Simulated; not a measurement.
# Pulling apart: 1-atom Al bridge, between Al (111) faces with pyramids

Aim: conductance and force as the electrodes are drawn apart.

Method: DFT PBE, plane waves, PAW; relaxation of a junction, electrodes held but for their tips, in the first sound run; inputs show where later runs differ.

This is a report of a sequence of runs, with most program output left out.

### 1. Set-up

The cell holds 63 atoms: 63 Al. Its edges and angles: a = 8.570 Å, b = 8.570 Å, c = 25.808 Å, α = 90.0°, β = 90.0°, γ = 60.0°. Electrodes: Al (111) 3x3 face with a four-atom pyramid; the apex atoms were set 5.142 Å apart. Regions: lower lead, 31 atoms (31 Al); bridge, 1 atom (1 Al); upper lead, 31 atoms (31 Al). The structure is stacked along c, and the current runs across the ab planes.

### 2. Relaxation of the scattering region, displacement 0 Å

The bridge and the electrodes' tips relax, while 54 atoms stay at the lead's spacing, so that the ends still repeat as a lead.

Input file input.yaml:

```yaml
crystal:
  lattice:
    - [8.570134188, 0.0, 0.0]
    - [4.285067094, 7.4219539206, 0.0]
    - [0.0, 0.0, 25.8079869883]
  atoms:
    - { symbol: Al, position: [0.722222222, 0.722222222, 0.0] }
    - { symbol: Al, position: [0.722222222, 0.055555556, 0.0] }
    - { symbol: Al, position: [0.722222222, 0.388888889, 0.0] }
    - { symbol: Al, position: [0.055555556, 0.722222222, 0.0] }
    - { symbol: Al, position: [0.055555556, 0.055555556, 0.0] }
    - { symbol: Al, position: [0.055555556, 0.388888889, 0.0] }
    - { symbol: Al, position: [0.388888889, 0.722222222, 0.0] }
    - { symbol: Al, position: [0.388888889, 0.055555556, 0.0] }
[... 51 atom lines left out ...]
    - { symbol: Al, position: [0.944444444, 0.277777778, 0.909621193] }
    - { symbol: Al, position: [0.277777778, 0.611111111, 0.909621193] }
    - { symbol: Al, position: [0.277777778, 0.944444444, 0.909621193] }
    - { symbol: Al, position: [0.277777778, 0.277777778, 0.909621193] }
kpoints:
  mp_grid: { grid: [2, 2, 1] }
scf:
  occupations: { method: fermi_dirac, width: 0.1 }
hamiltonian:
  xc: pbe
relax:
  constraints:
    - { sites: [0, 1, 2, 3, 4, 5, 6, 7, 8, 9, 10, 11, 12, 13, 14, 15, 16, 17, 18, 19, 20, 21, 22, 23, 24, 25, 26, 36, 37, 38, 39, 40, 41, 42, 43, 44, 45, 46, 47, 48, 49, 50, 51, 52, 53, 54, 55, 56, 57, 58, 59, 60, 61, 62] }
  f_tol: 0.05
  max_steps: 45
```

On the command line:

```console
> dft run input.yaml --threads 16 --pin off --max-ram 61440MiB --backend cuda --events-out ev --progress --plain --runs-dir out --max-vram 78GiB
```

It took 2.5 s on 1 × NVIDIA GB200 with 16 threads of Arm Neoverse V2, shared host; peak memory 1.3 GiB.

Step by step:

| step | energy less that of the first step (eV) | largest force component (eV/Å) |
| --- | --- | --- |
| 1 | 0.0000 | 0.7457 |
| 2 | -0.3277 | 0.3643 |
| 3 | -0.3420 | 0.4731 |
| 4 | -0.3786 | 0.0444 |
| 5 | -0.3786 | 0.0422 |

The run keeps the 2 symmetry operations that it works with, so distortions that break them were not tested.

The atoms that moved most (Å):

| atom | dx | dy | dz | length |
| --- | --- | --- | --- | --- |
| Al33 | 0.002 | 0.000 | 0.220 | 0.220 |
| Al31 | 0.002 | 0.000 | -0.220 | 0.220 |
| Al34 | 0.004 | 0.002 | 0.155 | 0.155 |
| Al29 | 0.004 | -0.002 | -0.155 | 0.155 |
| Al36 | 0.001 | -0.003 | 0.155 | 0.155 |
| Al30 | 0.001 | 0.003 | -0.155 | 0.155 |
| Al35 | -0.002 | 0.002 | 0.155 | 0.155 |
| Al28 | -0.002 | -0.002 | -0.155 | 0.155 |

This step gave:

```yaml
energy_at_zero_smearing: -33852.0137 eV
```

The largest force component on a free atom ends at 0.042 eV/Å, under the limit of 0.05. The apex atoms end 5.58 Å apart, and their nearest bridge atoms lie at 2.79 Å (Al–Al) and 2.79 Å (Al–Al).

### 3. Transmission between the leads, displacement 0 Å

This step: DFT PBE, plane waves, PAW; transmission of a junction between electrodes.

The cell is now read as a scatterer between two semi-infinite leads, named by two sites one period apart. The scattering states in its self-consistent potential are matched to the leads' states at each energy. A mesh across the current samples the surface zone of the faces.

Input file input.yaml:

```yaml
crystal:
  lattice:
    - [8.570134188, 0.0, 0.0]
    - [4.285067094, 7.4219539206, 0.0]
    - [0.0, 0.0, 25.8079869883]
  atoms:
    - { symbol: Al, position: [0.722222222, 0.722222222, -2.0e-10] }
    - { symbol: Al, position: [0.722222222, 0.055555556, -2.0e-10] }
    - { symbol: Al, position: [0.722222222, 0.388888889, -2.0e-10] }
    - { symbol: Al, position: [0.055555556, 0.722222222, -2.0e-10] }
    - { symbol: Al, position: [0.0555555555, 0.055555556, -2.0e-10] }
    - { symbol: Al, position: [0.0555555555, 0.388888889, -2.0e-10] }
    - { symbol: Al, position: [0.388888889, 0.722222222, -2.0e-10] }
    - { symbol: Al, position: [0.3888888885, 0.055555556, -2.0e-10] }
[... 51 atom lines left out ...]
    - { symbol: Al, position: [0.944444444, 0.277777778, 0.9096211928] }
    - { symbol: Al, position: [0.277777778, 0.611111111, 0.9096211928] }
    - { symbol: Al, position: [0.277777778, 0.944444444, 0.9096211928] }
    - { symbol: Al, position: [0.277777778, 0.277777778, 0.9096211928] }
kpoints:
  mp_grid: { grid: [4, 4, 1] }
scf:
  occupations: { method: fermi_dirac, width: 0.1 }
hamiltonian:
  xc: pbe
output:
  transmission:
    leads: [[54, 0]]
    e_range: [-0.42, 0.42]
    de: 0.035
    kmesh: [4, 4]
  write_potential: true
  write_density: true
  volumetric_format: npy
```

The job ended after 91 s (1 × NVIDIA GB200 with 16 threads; peak memory 7.7 GiB; 13 min of CPU time).

Numbers from this step:

- energy at zero smearing: -33850.9959 eV
- transmission at the energy nearest the Fermi level, one spin: 0.9866
- step of the lead's Hamiltonian: 28.8 meV
- conductance of the junction: 1.013 G₀
- conductance of the bulk lead, a 3×3 cell, mean over the mesh: 12.01 G₀
- channels of the bulk lead, one spin, mean over the mesh: 11.94

The transmission, one spin by energy, zero at the Fermi level:

energy (eV), transmission, one spin and a bar from the least value:
```
   -0.420       0.74 
   -0.385       0.75 
   -0.350       0.75 
   -0.315       0.78 #
   -0.280       0.81 #
   -0.245       0.83 ##
   -0.210       0.86 ##
   -0.175       0.90 ###
   -0.140       0.97 ####
   -0.105       1.01 #####
   -0.070       1.06 #####
   -0.035       0.96 ####
    0.000       0.99 ####
    0.035       1.04 #####
    0.070       1.11 ######
    0.105       1.18 ########
    0.140       1.26 #########
    0.175       1.36 ###########
    0.210       1.50 #############
    0.245       1.64 ################
    0.280       1.80 ##################
    0.315       2.00 ######################
    0.350       2.11 ########################
    0.385       2.29 ###########################
    0.420       2.48 ##############################
```

The open channels of the lead, one spin by energy, zero at the Fermi level:

energy (eV), open channels of the lead, one spin and a bar from the least value:
```
   -0.420       10.9 
   -0.385       10.9 
   -0.350       10.9 
   -0.315       10.9 
   -0.280       10.9 
   -0.245       12.4 ########################
   -0.210       12.4 ########################
   -0.175       12.4 ########################
   -0.140       12.4 ########################
   -0.105       11.7 ############
   -0.070       11.7 ############
   -0.035       12.1 ##################
    0.000       11.9 ################
    0.035       12.1 ##################
    0.070       12.1 ##################
    0.105       12.1 ##################
    0.140       11.3 ######
    0.175       11.3 ######
    0.210       12.3 ######################
    0.245       12.4 ########################
    0.280       12.4 ########################
    0.315       12.8 ##############################
    0.350       12.1 ##################
    0.385       12.1 ##################
    0.420       12.1 ##################
```

The planar mean of the electrostatic potential energy, less the Fermi level oscillates, so the rows of the table below give means over windows of 2.51 Å about each position, cut where the curve ends. Its maxima inside the range that stand out by 2 % of the span (Å: eV): 1.1: -0.453, 3.4: -0.509, 6.0: 0.750, 10.2: 3.52, 13.2: 3.52, 17.5: 0.764, 19.9: -0.492, 22.2: -0.569, 24.7: -0.496. Its minima: 2.4: -7.34, 4.7: -7.31, 6.7: 0.0784, 11.8: 2.06, 16.8: 0.0794, 18.9: -7.29, 21.1: -7.36, 23.5: -7.36.

Planar mean of the electrostatic potential energy, less the Fermi level against z; means over each step:

z (Å), planar mean of the electrostatic potential energy, less the Fermi level (eV) and a bar from the least value:
```
     1.25      -4.77 
     3.76      -4.75 
     6.27      -0.76 ###############
     8.79       2.75 #############################
    11.29       2.67 #############################
    13.80       3.05 ##############################
    16.31       1.12 #######################
    18.82      -4.17 ##
    21.33      -4.37 ##
    23.84      -4.49 #
```

By hand: the program gives 1.2339 × 10^14 S/m² over the cell's cross-section of 63.61 Å² = 6.361 × 10^-19 m², so one cell conducts 7.848 × 10^-5 S. Divided by G0 = 2e²/h = 7.748 × 10^-5 S this is 1.01 G0, a resistance of 12.7 kΩ.

The conductance is 1.01 G₀. The lead's Hamiltonian steps by 28.8 meV, which the program calls too much for a lead. The largest term of the program's error estimate is 36 %, from the k-mesh.

### 4. Relaxing the junction, displacement 0.3 Å

This step: DFT PBE, plane waves, PAW; relaxation of a junction, electrodes held but for their tips.

The electrodes are moved to a displacement of 0.3 Å, starting from the last relaxed geometry, with the added length put in thirds behind each tip atom and into one gap between the tips; the free atoms then relax.

The cell differs from the one that the last finished run ended in (c 25.808 → 26.108 Å).

Input file input.yaml:

```yaml
crystal:
  lattice:
    - [8.570134188, 0.0, 0.0]
    - [4.285067094, 7.4219539206, 0.0]
    - [0.0, 0.0, 26.1079869883]
  atoms:
    - { symbol: Al, position: [0.722222222, 0.722222222, 0.0] }
    - { symbol: Al, position: [0.722222222, 0.055555556, 0.0] }
    - { symbol: Al, position: [0.722222222, 0.388888889, 0.0] }
    - { symbol: Al, position: [0.055555556, 0.722222222, 0.0] }
    - { symbol: Al, position: [0.055555556, 0.055555556, 0.0] }
    - { symbol: Al, position: [0.055555556, 0.388888889, 0.0] }
    - { symbol: Al, position: [0.388888889, 0.722222222, 0.0] }
    - { symbol: Al, position: [0.388888889, 0.055555556, 0.0] }
[... 51 atom lines left out ...]
    - { symbol: Al, position: [0.944444444, 0.277777778, 0.910659712] }
    - { symbol: Al, position: [0.277777778, 0.611111111, 0.910659712] }
    - { symbol: Al, position: [0.277777778, 0.944444444, 0.910659712] }
    - { symbol: Al, position: [0.277777778, 0.277777778, 0.910659712] }
kpoints:
  mp_grid: { grid: [2, 2, 1] }
scf:
  occupations: { method: fermi_dirac, width: 0.1 }
hamiltonian:
  xc: pbe
relax:
  constraints:
    - { sites: [0, 1, 2, 3, 4, 5, 6, 7, 8, 9, 10, 11, 12, 13, 14, 15, 16, 17, 18, 19, 20, 21, 22, 23, 24, 25, 26, 36, 37, 38, 39, 40, 41, 42, 43, 44, 45, 46, 47, 48, 49, 50, 51, 52, 53, 54, 55, 56, 57, 58, 59, 60, 61, 62] }
  f_tol: 0.05
  max_steps: 45
```

The job ended after 1.9 s (1 × NVIDIA GB200 with 16 threads; peak memory 1.3 GiB).

Step by step:

| step | energy less that of the first step (eV) | largest force component (eV/Å) |
| --- | --- | --- |
| 1 | 0.0000 | 0.4834 |
| 2 | -0.0280 | 0.0936 |
| 3 | -0.0315 | 0.0468 |

The atoms that moved most (Å):

| atom | dx | dy | dz | length |
| --- | --- | --- | --- | --- |
| Al31 | -0.001 | 0.000 | -0.064 | 0.064 |
| Al33 | -0.001 | 0.000 | 0.056 | 0.056 |
| Al32 | -0.014 | 0.000 | 0.022 | 0.026 |
| Al34 | -0.005 | -0.002 | -0.009 | 0.010 |
| Al36 | 0.000 | 0.005 | -0.009 | 0.010 |
| Al35 | 0.004 | -0.003 | -0.008 | 0.010 |
| Al29 | -0.004 | 0.002 | 0.007 | 0.008 |
| Al30 | 0.000 | -0.004 | 0.007 | 0.008 |

By hand: the energy changes by +0.1538 eV over 0.30 Å, a mean force of 0.513 eV/Å × 1.602 = 0.82 nN, on the relaxations' thin mesh.

The largest force component on a free atom ends at 0.047 eV/Å, under the limit of 0.05. The apex atoms end 5.80 Å apart, and their nearest bridge atoms lie at 2.88 Å (Al–Al) and 2.93 Å (Al–Al).

### 5. Transmission between the leads, displacement 0.3 Å

This step: DFT PBE, plane waves, PAW; transmission of a junction between electrodes.

The transmission is computed for this geometry in the same way.

Changes to input.yaml since step 4:

```diff
@@ -33,11 +33,11 @@
     - { symbol: Al, position: [0.611111111, 0.611111111, 0.178680577] }
-    - { symbol: Al, position: [0.388723652, 0.38863717, 0.262084656] }
-    - { symbol: Al, position: [0.722747712, 0.388665565, 0.26206868] }
-    - { symbol: Al, position: [0.388738099, 0.722689361, 0.262077784] }
-    - { symbol: Al, position: [0.500188394, 0.499986995, 0.346493796] }
-    - { symbol: Al, position: [0.503398084, 0.5, 0.453414733] }
-    - { symbol: Al, position: [0.500175388, 0.500013005, 0.564165916] }
-    - { symbol: Al, position: [0.611413277, 0.611334435, 0.648591032] }
-    - { symbol: Al, position: [0.277360822, 0.61136283, 0.648575056] }
-    - { symbol: Al, position: [0.61142746, 0.277310639, 0.648581928] }
+    - { symbol: Al, position: [0.3889636213, 0.3889299927, 0.2623368674] }
+    - { symbol: Al, position: [0.7221305585, 0.3889505744, 0.2623373004] }
+    - { symbol: Al, position: [0.388973727, 0.7221179092, 0.2623371396] }
+    - { symbol: Al, position: [0.5000624805, 0.5000005084, 0.3440264183] }
+    - { symbol: Al, position: [0.501724644, 0.5000013907, 0.4542561336] }
+    - { symbol: Al, position: [0.5001173396, 0.499999779, 0.5663072719] }
+    - { symbol: Al, position: [0.6110389939, 0.6110059873, 0.6482555699] }
+    - { symbol: Al, position: [0.2780046078, 0.6110151135, 0.6482509266] }
+    - { symbol: Al, position: [0.6110437239, 0.2779803841, 0.6482531868] }
     - { symbol: Al, position: [0.388888889, 0.388888889, 0.731979135] }
@@ -70,3 +70,3 @@
 kpoints:
-  mp_grid: { grid: [2, 2, 1] }
+  mp_grid: { grid: [4, 4, 1] }
 scf:
@@ -75,6 +75,10 @@
   xc: pbe
-relax:
-  constraints:
-    - { sites: [0, 1, 2, 3, 4, 5, 6, 7, 8, 9, 10, 11, 12, 13, 14, 15, 16, 17, 18, 19, 20, 21, 22, 23, 24, 25, 26, 36, 37, 38, 39, 40, 41, 42, 43, 44, 45, 46, 47, 48, 49, 50, 51, 52, 53, 54, 55, 56, 57, 58, 59, 60, 61, 62] }
-  f_tol: 0.05
-  max_steps: 45
+output:
+  transmission:
+    leads: [[54, 0]]
+    e_range: [-0.42, 0.42]
+    de: 0.035
+    kmesh: [4, 4]
+  write_potential: true
+  write_density: true
+  volumetric_format: npy
```

Run time: 91 s. Hardware: 1 × NVIDIA GB200 with 16 threads; peak memory 6.6 GiB.

This step gave:

- energy at zero smearing: -33850.8482 eV
- transmission at the energy nearest the Fermi level, one spin: 1.075
- step of the lead's Hamiltonian: 28 meV
- conductance of the junction: 1.096 G₀
- channels of the bulk lead, one spin, mean over the mesh: 12.06

Transmission, one spin against energy, zero at the Fermi level:

energy (eV), transmission, one spin and a bar from the least value:
```
   -0.420       0.88 
   -0.385       0.89 
   -0.350       0.91 #
   -0.315       0.92 #
   -0.280       0.95 #
   -0.245       0.96 ##
   -0.210       0.99 ##
   -0.175       1.01 ##
   -0.140       1.03 ###
   -0.105       1.10 ####
   -0.070       1.03 ###
   -0.035       1.05 ###
    0.000       1.07 ####
    0.035       1.12 #####
    0.070       1.18 ######
    0.105       1.23 #######
    0.140       1.29 ########
    0.175       1.37 #########
    0.210       1.48 ###########
    0.245       1.60 #############
    0.280       1.75 ################
    0.315       1.95 ####################
    0.350       2.06 ######################
    0.385       2.26 ##########################
    0.420       2.48 ##############################
```

The conductance is 1.10 G₀. The conductance is 1.1 times that of the last run that gave one. The lead's Hamiltonian steps by 28.0 meV, which the program calls too much for a lead. The largest term of the program's error estimate is 25 %, from the k-mesh.

### 6. Relaxation of the scattering region, displacement 0.6 Å

This step: DFT PBE, plane waves, PAW; relaxation of a junction, electrodes held but for their tips.

The electrodes are moved to a displacement of 0.6 Å, starting from the last relaxed geometry, with the added length put in thirds behind each tip atom and into one gap between the tips; the free atoms then relax.

The cell differs from the one that the last finished run ended in (c 26.108 → 26.408 Å).

Input file input.yaml:

```yaml
crystal:
  lattice:
    - [8.570134188, 0.0, 0.0]
    - [4.285067094, 7.4219539206, 0.0]
    - [0.0, 0.0, 26.4079869883]
  atoms:
    - { symbol: Al, position: [0.722222222, 0.722222222, 0.0] }
    - { symbol: Al, position: [0.722222222, 0.055555556, 0.0] }
    - { symbol: Al, position: [0.722222222, 0.388888889, 0.0] }
    - { symbol: Al, position: [0.055555556, 0.722222222, 0.0] }
    - { symbol: Al, position: [0.055555556, 0.055555556, 0.0] }
    - { symbol: Al, position: [0.055555556, 0.388888889, 0.0] }
    - { symbol: Al, position: [0.388888889, 0.722222222, 0.0] }
    - { symbol: Al, position: [0.388888889, 0.055555556, 0.0] }
[... 51 atom lines left out ...]
    - { symbol: Al, position: [0.944444444, 0.277777778, 0.911674635] }
    - { symbol: Al, position: [0.277777778, 0.611111111, 0.911674635] }
    - { symbol: Al, position: [0.277777778, 0.944444444, 0.911674635] }
    - { symbol: Al, position: [0.277777778, 0.277777778, 0.911674635] }
kpoints:
  mp_grid: { grid: [2, 2, 1] }
scf:
  occupations: { method: fermi_dirac, width: 0.1 }
hamiltonian:
  xc: pbe
relax:
  constraints:
    - { sites: [0, 1, 2, 3, 4, 5, 6, 7, 8, 9, 10, 11, 12, 13, 14, 15, 16, 17, 18, 19, 20, 21, 22, 23, 24, 25, 26, 36, 37, 38, 39, 40, 41, 42, 43, 44, 45, 46, 47, 48, 49, 50, 51, 52, 53, 54, 55, 56, 57, 58, 59, 60, 61, 62] }
  f_tol: 0.05
  max_steps: 45
```

The job ended after 1.9 s (1 × NVIDIA GB200 with 16 threads; peak memory 1.4 GiB).

The steps of the relaxation:

| step | energy less that of the first step (eV) | largest force component (eV/Å) |
| --- | --- | --- |
| 1 | 0.0000 | 0.5023 |
| 2 | -0.0327 | 0.1647 |
| 3 | -0.0398 | 0.0373 |

The atoms that moved most (Å):

| atom | dx | dy | dz | length |
| --- | --- | --- | --- | --- |
| Al31 | 0.000 | 0.000 | -0.093 | 0.093 |
| Al33 | -0.001 | 0.000 | 0.086 | 0.086 |
| Al32 | -0.010 | 0.000 | 0.016 | 0.019 |

The largest force component on a free atom ends at 0.037 eV/Å, under the limit of 0.05. The apex atoms end 6.08 Å apart, and their nearest bridge atoms lie at 2.99 Å (Al–Al) and 3.10 Å (Al–Al).

(Continued in part 2 of 3.)

[Logs are printed without paths, hosts, clocks, repeated set-up lines and the standing remarks that a program may print on its own settings, such as how far it seeks lower states.]

[Hosts, paths, dates, database ids (printed as entryN), source tags and the programs' standing remarks are cut or masked in the printed files.]
